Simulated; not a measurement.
# KI (model cell, started as layered BN type): phonons and vibrational spectra, part 2 of 3

Task: relax KI (model cell, started as layered BN type), then find its harmonic phonons.

DFT PBEsol, scalar-relativistic, plane waves, PAW; PAW set soft_1.

So far. Step 3 (Tight relaxation): The forces vanish by symmetry and the pressure is 0.004 GPa, within the tolerances set. The cell now holds 53.73 Å³/atom. The relaxed cell has a = 5.975, c = 6.950 Å (conventional setting).

The structure was built from a prototype and need not be the compound's stable phase.

## (4) Modes at Γ

The zone centre comes first: it holds the modes that light can see, as far as symmetry allows. The response to a homogeneous field gives the Born charges and the dielectric tensor, and its change with displacement the Raman tensors.

File input.yaml:

```yaml
crystal:
  lattice:
    - [5.9754663732, 0.0, 0.0]
    - [-2.9877331866, 5.1749056787, 0.0]
    - [0.0, 0.0, 6.950124555]
  atoms:
    - { symbol: K, position: [0.3333333333, 0.6666666667, 0.25] }
    - { symbol: K, position: [0.6666666667, 0.3333333333, 0.75] }
    - { symbol: I, position: [0.6666666667, 0.3333333333, 0.25] }
    - { symbol: I, position: [0.3333333333, 0.6666666667, 0.75] }
kpoints:
  mp_grid: { grid: [6, 6, 4] }
hamiltonian:
  xc: pbesol
  pseudopotentials: { kind: paw, paw: { folder: soft_1 }, xc_functional: pbe }
scf:
  occupations: { method: fixed }
output:
  eigenvalues: true
phonons:
  method: dfpt
  dielectric: true
  rigid_motions: translations
  raman: true
```

Run with:

```console
dft run input.yaml --threads 4 --pin off --max-ram 10240MiB --backend cpu --events-out ev --progress --plain --runs-dir out
```

Numbers of over 12 decimals in the logs are rounded to 6 here.

What it wrote:

```text
[...]
Crystal: 4 atoms, lattice volume = 214.915 Å³
Basis set: ecut = 420 eV, 4163 PW (Γ), exchange–correlation on 80×80×96 points (8 copies of the dense FFT grid, shifted against one another)
Bands: 32, of which v1, the nominal top of the filled ones, is band 26 counted from 1 (25 counted from 0)
Symmetry: 24 space group operations
k-points: 47 of 144 (irreducible under 2 space group operations, time reversal used)
[...]
SCF iter   1: F=—  HF=-17904.933641 eV  |F-HF|=—  |Δ(HF+E_count)|=         —  Δρ=3.72e-2  dr2=5.74e0  ethr=3.10e-3  ⟨swp⟩=5.8  Hψ=6047  notcnv=0  defer=161
[...]
SCF iter  11: F=-17902.488939 eV  HF=-17902.488939 eV  |F-HF|=4.00e-11  |Δ(HF+E_count)|=  6.04e-10  Δρ=4.63e-8  dr2=5.74e-12  ethr=1.00e-12  ⟨swp⟩=19.1  Hψ=12449  notcnv=0
SCF 1 converged in 11 iterations: F = -17902.488939 eV  dr2 = 5.74e-12
[...]
DFPT response loops at Γ: preconditioner auto → none (the input reference at scf.mixing.eps_inf says where Resta's filter doesn't serve); β = 0.50; Broyden in place of MSR1
── the response to a field inside a basis, on 6×6×4 k-points: an SCF that follows is theirs, and a resumed run solves both again ──
Bands: 27, of which v1, the nominal top of the filled ones, is band 26 counted from 1 (25 counted from 0)
k-points: 24 of 144 (irreducible under 8 space group operations)
[...]
Eigensolver: Dense (24 Hₖ)
SCF iter   1: F=—  HF=-17902.444501 eV  |F-HF|=—  |Δ(HF+E_count)|=         —  Δρ=9.25e-5  dr2=4.82e-6  ethr=1.00e-1
[...]
SCF iter   6: F=-17902.444512 eV  HF=-17902.444512 eV  |F-HF|=7.28e-11  |Δ(HF+E_count)|=  5.71e-10  Δρ=6.18e-8  dr2=2.23e-11  ethr=1.00e-12
SCF 1 converged in 6 iterations: F = -17902.444512 eV  dr2 = 2.23e-11
[...]
SCF converged after 11 iterations
Free energy (F): -17902.488939 eV
[...]
Internal energy: -17902.488939 eV  (E = F + TS)
E sigma→0 (E₀):  -17902.488939 eV
Fermi energy:    0.824679 eV
[...]
--- Band table (eV; the first three rows and the last of 47) ---
  k-point 0: bands = [... 22 lower, 0.2374, 0.5106, 0.5106, 0.8247, 4.6218, 6.6731, 7.0929, 7.0929, ... 2 higher]
  k-point 1: bands = [... 22 lower, 0.2685, 0.4604, 0.4604, 0.5098, 5.0310, 6.5328, 7.3059, 7.3059, ... 2 higher]
  k-point 2: bands = [... 22 lower, 0.3551, 0.3551, 0.3551, 0.3551, 5.8220, 5.8220, 7.7865, 7.7865, ... 2 higher]
  k-point 46: bands = [... 22 lower, 0.1756, 0.4133, 0.5353, 0.5922, 6.1880, 6.3835, 6.8279, 7.5045, ... 2 higher]
--- Phonons (Γ-DFPT): 4 representative perturbations + reference, on 47 of 144 k-points (Σ response iterations 15) ---
  k mesh reduced under 2 symmetry operations, with k and −k counted as one. Each operation leaves every solved perturbation unchanged. A smaller set is not considered because the run solves the response to a homogeneous field
  ASR residual: 7.902e-5 → 0.000e0 eV/Å²; symmetrization residual: 1.783e-5 eV/Å²
  ASR residual per site (eV/Å²): 7.90e-5 7.90e-5 7.76e-5 7.76e-5
  Γ frequencies (cm⁻¹): 0.00 0.00 0.00 29.37 29.37 46.14 100.37 100.37 101.26 101.26 104.23 111.37
  ε∞ (high-frequency dielectric tensor):
        2.378016     0.000000     0.000000
       -0.000000     2.378016    -0.000000
        0.000000    -0.000000     2.576910
  ε⁰ (static dielectric tensor: ions relaxed, cell fixed):
        3.912318    -0.000000    -0.000000
       -0.000000     3.912318    -0.000000
       -0.000000    -0.000000     4.530854
  ε⁰ − ε∞ (ionic part):
        1.534303    -0.000000    -0.000000
       -0.000000     1.534303    -0.000000
       -0.000000    -0.000000     1.953944
  softest optical mode at Γ: 29.37 cm⁻¹; the repairs (sum rule, projections) moved no ω² at Γ by more than (1.43 cm⁻¹)²
  Born effective charges Z* (e; rows j = field, columns β = displacement):
    site 0:
         1.00444   -0.00000    0.00000
        -0.00000    1.00444   -0.00000
         0.00000   -0.00000    1.17705
    site 1:
         1.00444   -0.00000    0.00000
        -0.00000    1.00444   -0.00000
         0.00000   -0.00000    1.17705
    site 2:
        -1.00444    0.00000   -0.00000
        -0.00000   -1.00444    0.00000
        -0.00000    0.00000   -1.17705
    site 3:
        -1.00444   -0.00000   -0.00000
         0.00000   -1.00444    0.00000
        -0.00000    0.00000   -1.17705
  Z* charge neutrality: 3.874e-3 e pre-enforcement
  solved inside a basis spanned on kpoints, on 6×6×4 k-points: ε∞ is read to err by 7.8e-3, Z* by 2.0e-2 e (field_mesh: kpoints solves on kpoints); Z* is corrected for what the basis lacks
  Raman tensors (in the event stream and the table raman_tensors.tsv): an entry may err by 2.6e-2 Å², one of the second-order susceptibility by 7.7e-20 pm/V (basis, points and sum rule); their sum over the sites missed zero by 8.882e-16 Å² ahead of its enforcement
  optical modes at Γ without the LO–TO term, one row a degenerate level:
      ω (cm⁻¹)  modes    IR ((D/Å)²/amu)  static Raman (Å⁴/amu)  depolarisation
         29.37      2             0.0000                 0.6578           0.750
         46.14      1             0.0000                 0.0000               —
        100.37      2             3.1150                 0.0000               —
        101.26      2             0.0000                 4.5896           0.750
        104.23      1             2.1388                 0.0000               —
        111.37      1             0.0000                 0.0000               —
  optical modes at Γ + LO–TO along q̂ = [1.0000, 0.0000, 0.0000]:
      ω (cm⁻¹)  modes    IR ((D/Å)²/amu)  static Raman (Å⁴/amu)  depolarisation
         29.37      2             0.0000                 0.6578           0.750
         46.14      1             0.0000                 0.0000               —
        100.37      1             1.5575                 0.0000               —
        101.26      2             0.0000                 4.5896           0.750
        104.23      1             2.1388                 0.0000               —
        111.37      1             0.0000                 0.0000               —
        128.74      1             1.5575                 0.0000               —
  optical modes at Γ + LO–TO along q̂ = [0.0000, 1.0000, 0.0000]:
      ω (cm⁻¹)  modes    IR ((D/Å)²/amu)  static Raman (Å⁴/amu)  depolarisation
         29.37      2             0.0000                 0.6578           0.750
         46.14      1             0.0000                 0.0000               —
        100.37      1             1.5575                 0.0000               —
        101.26      2             0.0000                 4.5896           0.750
        104.23      1             2.1388                 0.0000               —
        111.37      1             0.0000                 0.0000               —
        128.74      1             1.5575                 0.0000               —
  optical modes at Γ + LO–TO along q̂ = [0.0000, 0.0000, 1.0000]:
      ω (cm⁻¹)  modes    IR ((D/Å)²/amu)  static Raman (Å⁴/amu)  depolarisation
         29.37      2             0.0000                 0.6578           0.750
         46.14      1             0.0000                 0.0000               —
        100.37      2             3.1150                 0.0000               —
        101.26      2             0.0000                 4.5896           0.750
        111.37      1             0.0000                 0.0000               —
        138.20      1             2.1388                 0.0000               —
```

Wall time 4.4 min (4 threads of Intel Xeon Platinum 8259CL at 2.50GHz (Skylake/Cascade Lake), shared host); peak memory 2.2 GiB.

This step gave:

| Property | Result |
| --- | --- |
| sum-rule residual before enforcement | 7.90e-5 eV/Å² |
| miss of the charge sum rule | 0.003874 e |
| estimated error of the dielectric tensor | 0.007811 |
| estimated error of the Born charges | 0.01969 e |
| point group | 6/mmm |
| highest optical mode at the zone centre (no LO-TO term) | 111.4 cm⁻¹ |
| lowest optical zone-centre mode | 29.37 cm⁻¹ |
| mean high-frequency dielectric constant | 2.444 |
| largest Born charge (third of the trace) | 1.062 e |
| mean static dielectric constant | 4.119 |
| top of the zone-centre spectrum with the field | 138.2 cm⁻¹ |

Without the LO-TO term. Patterns of degenerate modes are one choice out of their space. Modes at Γ, with each element's share of the kinetic energy:

```
mode  frequency (cm⁻¹)  symmetry  K %  I %
   1               0.0  acoustic   24   76
   2               0.0  acoustic   24   76
   3               0.0  acoustic   24   76
   4              29.4       E2g   20   80
   5              29.4       E2g   20   80
   6              46.1       B1g   16   84
   7             100.4       E1u   76   24
   8             100.4       E1u   76   24
   9             101.3       E2g   80   20
  10             101.3       E2g   80   20
  11             104.2       A2u   76   24
  12             111.4       B1g   84   16
```

Displacements in mode 5 (29.4 cm⁻¹), the largest set to 1:
```
K1   0.00  0.89  0.00
K2   0.00 -0.89  0.00
I3   0.00  1.00  0.00
I4   0.00 -1.00  0.00
```

Displacements in mode 7 (100.4 cm⁻¹), the largest set to 1:
```
K1   0.00  1.00  0.00
K2   0.00  1.00  0.00
I3   0.00 -0.31  0.00
I4   0.00 -0.31  0.00
```

Optical modes at the zone centre, without and with the macroscopic field of the longitudinal modes; each column is sorted by frequency, so a row need not hold one and the same mode. Modes with and without the field, by row:

```
rank among optical modes  no field (cm⁻¹)  q along (1, 0, 0) (cm⁻¹)  q along (0, 0, 1) (cm⁻¹)
                       1             29.4                      29.4                      29.4
                       2             29.4                      29.4                      29.4
                       3             46.1                      46.1                      46.1
                       4            100.4                     100.4                     100.4
                       5            100.4                     101.3                     100.4
                       6            101.3                     101.3                     101.3
                       7            101.3                     104.2                     101.3
                       8            104.2                     111.4                     111.4
                       9            111.4                     128.7                     138.2
```

Born charge (rows field, columns displacement) (e), principal values of the symmetric part by kind of site:

```
atom  atoms with these values    low  middle   high   mean
  K1                        2   1.00    1.00   1.18   1.06
  I3                        2  -1.18   -1.00  -1.00  -1.06
```

In full for I3:

```
-1.00  0.00  0.00
 0.00 -1.00  0.00
 0.00  0.00 -1.18
```

High-frequency dielectric tensor:

```
2.38 0.00 0.00
0.00 2.38 0.00
0.00 0.00 2.58
```

Static dielectric tensor (ions relaxed, fixed cell):

```
3.91 0.00 0.00
0.00 3.91 0.00
0.00 0.00 4.53
```

Transverse modes. Lines of the infrared spectrum (strongest = 100):

```
position (cm⁻¹)  relative intensity
             29                 0.0
             46                 0.0
            100                 100
            101                 0.0
            104                  69
            111                 0.0
```

Activity x (w_L - w)^4 (n + 1)/w, 532 nm, 300 K; modes without the macroscopic field alone. Raman lines, with heights relative to the strongest:

```
position (cm⁻¹)  relative intensity
             29                 100
             46                 0.0
            100                 0.0
            101                  68
            104                 0.0
            111                 0.0
```

Before it was imposed, the acoustic sum rule was missed by 7.9e-5 eV/Å² and the charge sum rule by 0.0039 e. Small misses are needed for a sound result but don't prove that mesh and cutoff are converged. The lowest optical mode is real, 29.4 cm⁻¹.

(Continued in part 3 of 3.)

[Logs are printed without paths, hosts, clocks, repeated set-up lines and the standing remarks that a program may print on its own settings, such as how far it seeks lower states.]

[Hosts, paths, dates, database ids (printed as entryN), source tags and the programs' standing remarks are cut or masked in the printed files.]
